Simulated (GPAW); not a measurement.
Consider GaN (monolayer).

```xyz
14
Lattice="-8.0250 2.7799 0.0000 1.6050 -8.3398 0.0000 0.0000 0.0000 10.4000" Properties=species:S:1:pos:R:3
Ga    0.0000    0.0000    5.2000
Ga   -3.2100    0.0000    5.2000
Ga   -6.4200    0.0000    5.2000
Ga   -1.6050   -2.7799    5.2000
Ga   -4.8150   -2.7799    5.2000
Ga    0.0000   -5.5599    5.2000
Ga   -3.2100   -5.5599    5.2000
N    -4.8150   -4.6332    5.2000
N     0.0000   -7.4132    5.2000
N    -4.8150    0.9266    5.2000
N     0.0000   -1.8533    5.2000
N    -3.2100   -1.8533    5.2000
N    -6.4200   -1.8533    5.2000
N    -1.6050   -4.6332    5.2000
```

Absorber: atom 1, with 3 N at 1.85 Å (trigonal planar). Method: GPAW, PBE, excited-electron core hole (neutral cell), 14-atom cell with 8.5 Å between holes, 2×2×1 k points, dipole transitions, Gaussian full width 1.82 eV up to 4 eV, rising linearly to 3.5 eV at 25 eV.

Q: What does the Ga K edge look like?

Main maxima up to 21 eV above the zero (height): 2.0 eV (1.76), 6.8 eV (1.38), 10.8 eV (1.33) and 20.0 eV (1.47). A K edge sees empty p states; at this planar three-fold site the curve for the electric vector normal to the plane peaks at 2.0 eV, where it is mainly π* that absorbs: that direction carries over 70 % of the weight there. 

The Ga K spectrum (energy from the bottom of the conduction band, which holds the excited electron; intensity scaled to a mean of 1 over the first 20 eV):

```csv
E (eV),isotropic,ε ∥ x,ε ∥ z
-2.0,0.00,0.00,0.00
-1.5,0.00,0.00,0.00
-1.0,0.00,0.00,0.00
-0.5,0.01,0.00,0.03
0.0,0.07,0.01,0.18
0.5,0.28,0.02,0.79
1.0,0.75,0.06,2.14
1.5,1.39,0.13,3.92
2.0,1.76,0.24,4.80
2.5,1.54,0.37,3.87
3.0,1.03,0.49,2.12
3.5,0.63,0.54,0.81
4.0,0.43,0.53,0.24
4.5,0.40,0.53,0.15
5.0,0.51,0.61,0.30
5.5,0.77,0.82,0.67
6.0,1.10,1.11,1.08
6.5,1.34,1.38,1.27
7.0,1.36,1.48,1.11
7.5,1.21,1.44,0.74
8.0,1.10,1.42,0.45
8.5,1.12,1.49,0.38
9.0,1.21,1.58,0.47
9.5,1.29,1.62,0.61
10.0,1.32,1.60,0.75
10.5,1.32,1.55,0.88
11.0,1.32,1.50,0.98
11.5,1.29,1.42,1.01
12.0,1.18,1.29,0.96
12.5,1.02,1.11,0.85
13.0,0.87,0.93,0.75
13.5,0.75,0.79,0.68
14.0,0.69,0.71,0.64
14.5,0.66,0.68,0.63
15.0,0.66,0.67,0.63
15.5,0.68,0.70,0.63
16.0,0.71,0.75,0.62
16.5,0.75,0.83,0.61
17.0,0.82,0.92,0.62
17.5,0.91,1.05,0.65
18.0,1.03,1.20,0.69
18.5,1.18,1.40,0.73
19.0,1.32,1.60,0.75
19.5,1.43,1.76,0.76
20.0,1.47,1.81,0.78
20.5,1.44,1.74,0.83
21.0,1.35,1.57,0.91
21.5,1.23,1.35,0.99
```

The script folds with a Gaussian, whereas the core hole's own line is a Lorentzian, so the onset is too steep and the first peak too high. Some eV above the zero the states pass the vacuum level, and features normal to the sheet may then be states of the box. The mesh is coarse (0.43 Å⁻¹ between points), so small maxima may be mesh ripples. Lifetime broadening is put in by hand, and intensities beyond about 20 eV depend on it and on the partial waves.

What the underlying runs cost (GPAW, PBE, GaN, 14 atoms, k-mesh 2×2×1, cutoff 450 eV), all on 4 MPI ranks of Intel Xeon Platinum 8375C at 2.90GHz (Ice Lake), shared host:

| run | spectrum's k-mesh | empty bands | core hole | wall time |
| --- | --- | --- | --- | --- |
| SCF | – | – | – | 48 s |
| core-level spectrum | 2×2×1 | 182 | XCH | 72 s |

[Banner, clock and machine lines of the logs are left out without a mark of their own.]

[Logs are printed without paths, hosts, clocks, repeated set-up lines and the standing remarks that a program may print on its own settings, such as how far it seeks lower states.]

[Hosts, paths, dates, database ids (printed as entryN), source tags and the programs' standing remarks are cut or masked in the printed files.]

[Lists of maxima count a maximum above −3 eV only where it reaches 4 % of the highest in the window and stands out from its surroundings by 2 % of it (1.5 % where it reaches 55 %); shoulders and weaker maxima are passed over, and of the rest the first, up to two pre-edge ones and the few strongest are named.]
